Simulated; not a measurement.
# Ru(0001) with 2 layers of random Ru-Nb, 2x2: scattering by chemical disorder

How strongly does chemical disorder scatter in Ru(0001) with 2 layers of random Ru-Nb, 2x2?

Calculated with an electronic-structure code; plane-wave DFT, PBE, PAW files; ballistic transport by layer matching (Landauer), zero bias; PAW set soft_1.

Most raw output is cut from this account.

## 1. Starting point

The cell holds 48 atoms: 42 Ru and 6 Nb. Cell: a = 5.412 Å, b = 5.412 Å, c = 25.691 Å, α = 90.0°, β = 90.0°, γ = 120.0°. It derives from Ru. Regions: lead, 40 atoms (40 Ru); scattering region, 8 atoms (6 Nb and 2 Ru). The structure is stacked along c, and the current runs across the ab planes.

## 2. With 2 alloy layers

In 2 layers a share of 0.75 of the sites is given to Nb at random. The layers about the cell's end stay perfect and serve as the lead. Energies from -0.05 to 0.05 eV in steps of 0.05 eV are too few for the program's thermal sum, so it prints no conductance; for a metal the transmission near the Fermi level serves, at a fraction of the cost.

Input file input.yaml:

```yaml
crystal:
  lattice:
    - [5.4116, 0.0, 0.0]
    - [-2.7058, 4.6865830751, 0.0]
    - [0.0, 0.0, 25.6914]
  atoms:
    - { symbol: Ru, position: [0.1666666667, 0.3333333333, 0.0416666667] }
    - { symbol: Ru, position: [0.1666666667, 0.8333333333, 0.0416666667] }
    - { symbol: Ru, position: [0.6666666667, 0.3333333333, 0.0416666667] }
    - { symbol: Ru, position: [0.6666666667, 0.8333333333, 0.0416666667] }
    - { symbol: Ru, position: [0.3333333333, 0.1666666667, 0.125] }
    - { symbol: Ru, position: [0.3333333333, 0.6666666667, 0.125] }
    - { symbol: Ru, position: [0.8333333333, 0.1666666667, 0.125] }
    - { symbol: Ru, position: [0.8333333333, 0.6666666667, 0.125] }
[... 36 atom lines left out ...]
    - { symbol: Ru, position: [0.3333333333, 0.1666666667, 0.9583333333] }
    - { symbol: Ru, position: [0.3333333333, 0.6666666667, 0.9583333333] }
    - { symbol: Ru, position: [0.8333333333, 0.1666666667, 0.9583333333] }
    - { symbol: Ru, position: [0.8333333333, 0.6666666667, 0.9583333333] }
kpoints:
  mp_grid: { grid: [5, 5, 1] }
hamiltonian:
  xc: pbe
  pseudopotentials: { kind: paw, paw: { folder: soft_1 } }
scf:
  occupations: { method: fermi_dirac, width: 0.1 }
output:
  transmission:
    leads: [[0, 8]]
    kmesh: [10, 10]
    e_range: [-0.05, 0.05]
    de: 0.05
  write_potential: true
  write_density: true
  volumetric_format: npy
```

Run with:

```console
$ dft run input.yaml --threads 8 --pin off --max-ram 15360MiB --backend cpu --events-out ev --progress --plain --runs-dir out
```

The job ended after 1.7 min (8 threads of INTEL XEON PLATINUM 8581C at 2.30GHz (Emerald Rapids), shared host; peak memory 9.8 GiB; 9.1 min of CPU time).

This step gave:

| Quantity | Value |
| --- | --- |
| free energy | -274215.7808 eV |
| energy at zero smearing | -274214.9511 eV |
| Fermi energy | 23.52 eV |
| cell area | 25.36 Å² |
| transmission per spin nearest the Fermi level | 2.522 |
| open channels per spin nearest the Fermi level | 5.28 |
| step of the lead's potential | 32.3 meV |

Per spin. Table of transmission, zone mean by energy, zero at the Fermi level:

```
energy (eV)  transmission, zone mean
    -0.0500                     2.53
     0.0000                     2.52
     0.0500                     2.62
```

Per spin. The open channels, zone mean, lead by energy, zero at the Fermi level:

```
energy (eV)  open channels, zone mean, lead
    -0.0500                            5.16
     0.0000                            5.28
     0.0500                               6
```

Transmission over k1 and k2. At 0.0000 eV from the Fermi level.

Ten even steps from '0' (0.41) to '9' (6.96):
```
1332231001
1234332100
1234653201
1237996431
1334999433
1134699732
1102356432
1001233432
1100132233
1101121101
```
Columns: k1 (b1) from -0.5 to 0.4; rows upwards: k2 (b2) from -0.5 to 0.4.

Open channels over k1 and k2. At 0.0000 eV from the Fermi level.

Values, 10 rows by 10 columns:
```
 4.0  6.0  5.0  5.0  5.0  6.0  4.0  3.0  2.0  3.0
 3.0  5.0  5.0  5.0  5.0  5.0  5.0  3.0  2.0  2.0
 3.0  5.0  5.0  7.0  9.0  7.0  5.0  5.0  3.0  3.0
 4.0  5.0  5.0  9.0 12.0 12.0  9.0  5.0  5.0  4.0
 6.0  6.0  5.0  7.0 12.0 12.0 12.0  7.0  5.0  6.0
 4.0  4.0  5.0  5.0  9.0 12.0 12.0  9.0  5.0  5.0
 3.0  3.0  3.0  5.0  5.0  7.0  9.0  7.0  5.0  5.0
 3.0  2.0  2.0  3.0  5.0  5.0  5.0  5.0  5.0  5.0
 4.0  3.0  2.0  3.0  4.0  6.0  5.0  5.0  5.0  6.0
 6.0  4.0  3.0  3.0  4.0  6.0  4.0  3.0  3.0  4.0
```
Columns: k1 (b1) from -0.5 to 0.4; rows upwards: k2 (b2) from -0.5 to 0.4.

Over the solved energies the transmission per spin lies between 2.52 and 2.62, out of 5.48 channels of the lead on average (up to 6). The log calls the step of a lead's potential too much.

## 3. With 6 alloy layers

In 6 layers a share of 0.75 of the sites is given to Nb at random. A fresh draw is used; the growth of the resistance with length is what counts.

System of this step: Ru(0001) with 6 layers of random Ru-Nb, 2x2. The cell holds 64 atoms: 46 Ru and 18 Nb. Cell: a = 5.412 Å, b = 5.412 Å, c = 34.255 Å, α = 90.0°, β = 90.0°, γ = 120.0°. It derives from Ru. Regions: lead, 40 atoms (40 Ru); scattering region, 24 atoms (6 Ru and 18 Nb). The structure is stacked along c, and the current runs across the ab planes.

Input file input.yaml:

```yaml
crystal:
  lattice:
    - [5.4116, 0.0, 0.0]
    - [-2.7058, 4.6865830751, 0.0]
    - [0.0, 0.0, 34.2552]
  atoms:
    - { symbol: Ru, position: [0.1666666667, 0.3333333333, 0.03125] }
    - { symbol: Ru, position: [0.1666666667, 0.8333333333, 0.03125] }
    - { symbol: Ru, position: [0.6666666667, 0.3333333333, 0.03125] }
    - { symbol: Ru, position: [0.6666666667, 0.8333333333, 0.03125] }
    - { symbol: Ru, position: [0.3333333333, 0.1666666667, 0.09375] }
    - { symbol: Ru, position: [0.3333333333, 0.6666666667, 0.09375] }
    - { symbol: Ru, position: [0.8333333333, 0.1666666667, 0.09375] }
    - { symbol: Ru, position: [0.8333333333, 0.6666666667, 0.09375] }
[... 52 atom lines left out ...]
    - { symbol: Ru, position: [0.3333333333, 0.1666666667, 0.96875] }
    - { symbol: Ru, position: [0.3333333333, 0.6666666667, 0.96875] }
    - { symbol: Ru, position: [0.8333333333, 0.1666666667, 0.96875] }
    - { symbol: Ru, position: [0.8333333333, 0.6666666667, 0.96875] }
kpoints:
  mp_grid: { grid: [5, 5, 1] }
hamiltonian:
  xc: pbe
  pseudopotentials: { kind: paw, paw: { folder: soft_1 } }
scf:
  occupations: { method: fermi_dirac, width: 0.1 }
output:
  transmission:
    leads: [[0, 8]]
    kmesh: [10, 10]
    e_range: [-0.05, 0.05]
    de: 0.05
  write_potential: true
  write_density: true
  volumetric_format: npy
```

The job ended after 4.1 min (8 threads; peak memory 8.8 GiB; 30 min of CPU time).

This step gave:

```
free energy                                   : -352344.8543 eV
energy at zero smearing                       : -352343.7906 eV
Fermi energy                                  : 23.75 eV
transmission per spin nearest the Fermi level : 1.741
step of the lead's potential                  : 29.3 meV
```

Per spin. Table of transmission, zone mean by energy, zero at the Fermi level:

```
energy (eV)  transmission, zone mean
    -0.0500                     1.80
     0.0000                     1.74
     0.0500                     1.81
```

Over the solved energies the transmission per spin lies between 1.74 and 1.81, out of 5.46 channels of the lead on average (up to 5.94). The log calls the step of a lead's potential too much.

## 4. With 10 alloy layers

In 10 layers a share of 0.75 of the sites is given to Nb at random. A fresh draw is used; the growth of the resistance with length is what counts.

System of this step: Ru(0001) with 10 layers of random Ru-Nb, 2x2. The cell holds 80 atoms: 50 Ru and 30 Nb. Cell: a = 5.412 Å, b = 5.412 Å, c = 42.819 Å, α = 90.0°, β = 90.0°, γ = 120.0°. It derives from Ru. Regions: lead, 40 atoms (40 Ru); scattering region, 40 atoms (30 Nb and 10 Ru). The structure is stacked along c, and the current runs across the ab planes.

Input file input.yaml:

```yaml
crystal:
  lattice:
    - [5.4116, 0.0, 0.0]
    - [-2.7058, 4.6865830751, 0.0]
    - [0.0, 0.0, 42.819]
  atoms:
    - { symbol: Ru, position: [0.1666666667, 0.3333333333, 0.025] }
    - { symbol: Ru, position: [0.1666666667, 0.8333333333, 0.025] }
    - { symbol: Ru, position: [0.6666666667, 0.3333333333, 0.025] }
    - { symbol: Ru, position: [0.6666666667, 0.8333333333, 0.025] }
    - { symbol: Ru, position: [0.3333333333, 0.1666666667, 0.075] }
    - { symbol: Ru, position: [0.3333333333, 0.6666666667, 0.075] }
    - { symbol: Ru, position: [0.8333333333, 0.1666666667, 0.075] }
    - { symbol: Ru, position: [0.8333333333, 0.6666666667, 0.075] }
[... 68 atom lines left out ...]
    - { symbol: Ru, position: [0.3333333333, 0.1666666667, 0.975] }
    - { symbol: Ru, position: [0.3333333333, 0.6666666667, 0.975] }
    - { symbol: Ru, position: [0.8333333333, 0.1666666667, 0.975] }
    - { symbol: Ru, position: [0.8333333333, 0.6666666667, 0.975] }
kpoints:
  mp_grid: { grid: [5, 5, 1] }
hamiltonian:
  xc: pbe
  pseudopotentials: { kind: paw, paw: { folder: soft_1 } }
scf:
  occupations: { method: fermi_dirac, width: 0.1 }
output:
  transmission:
    leads: [[0, 8]]
    kmesh: [10, 10]
    e_range: [-0.05, 0.05]
    de: 0.05
  write_potential: true
  write_density: true
  volumetric_format: npy
```

Wall time 7 min (8 threads); peak memory 8.1 GiB.

This step gave:

| Property | Result |
| --- | --- |
| free energy | -430472.6590 eV |
| energy at zero smearing | -430471.3338 eV |
| Fermi energy | 23.90 eV |
| transmission per spin nearest the Fermi level | 1.486 |
| step of the lead's potential | 11.1 meV |

Per spin. The transmission, zone mean by energy, zero at the Fermi level:

```
energy (eV)  transmission, zone mean
    -0.0500                     1.42
     0.0000                     1.49
     0.0500                     1.38
```

Over the solved energies the transmission per spin lies between 1.38 and 1.49, out of 5.48 channels of the lead on average (up to 6).

## 5. Resistance against length

This step: plane-wave DFT, PBE, PAW files; ballistic transport by layer matching (Landauer), zero bias; residual resistivity from the slope of the area resistance, atoms on the host's lattice; PAW set soft_1.

This step gave:

```yaml
resistivity: 59.07 µΩ cm
intercept: 0.4464 fΩ m²
scatter_about_the_fit: 0.02286 fΩ m²
```

Resistance, by row:

```
run  length (Å)      T  channels N  RA (fΩ m²)
 n2       4.282  2.556        5.48      0.6832
 n6       12.85  1.782        5.46       1.238
n10       21.41  1.428        5.48       1.695
```

Area resistance against length of the alloy:

```
length of the alloy (Å)  area resistance (fΩ m²)
                   4.28                    0.683
                  12.85                     1.24
                  21.41                     1.69
```

The area resistance goes from 0.68 to 1.7 fΩ m² between 4.3 and 21.4 Å, a slope of 59 µΩ cm.

By hand from the end points: (1.695 − 0.6832) fΩ m² / (21.41 − 4.28) Å = 59 µΩ cm, since 1 fΩ m² per Å is 1000 µΩ cm.

## 6. Summary of results

```json
{
  "resistivity from the slope": "59.1 µΩ cm",
  "area resistance over 4.28 Å": "0.683 fΩ m²",
  "area resistance over 12.8 Å": "1.24 fΩ m²",
  "area resistance over 21.4 Å": "1.69 fΩ m²"
}
```

The slope gives 59 µΩ cm. The points scatter by 0.023 fΩ m² about the line, with one random draw a length in a 2x2 cell, so the slope is a rough value. Read with a model of isotropic scattering on a spherical Fermi surface and the lead's 1.7×10¹⁵ S/m², this slope means a mean free path near 7.7 Å (a rough figure, since the alloy's own channel count differs); over these lengths the model's slope is within 3 % of its bulk resistivity. The atoms sit on the host's lattice, so scattering by size misfit is left out. With 75 % of Nb, whose own structure is another, this is a hypothetical phase. A lead's potential steps by up to 32 meV from period to period, which the log calls too much, so longer leads could move the result.

[Logs are printed without paths, hosts, clocks, repeated set-up lines and the standing remarks that a program may print on its own settings, such as how far it seeks lower states.]

[Hosts, paths, dates, database ids (printed as entryN), source tags and the programs' standing remarks are cut or masked in the printed files.]
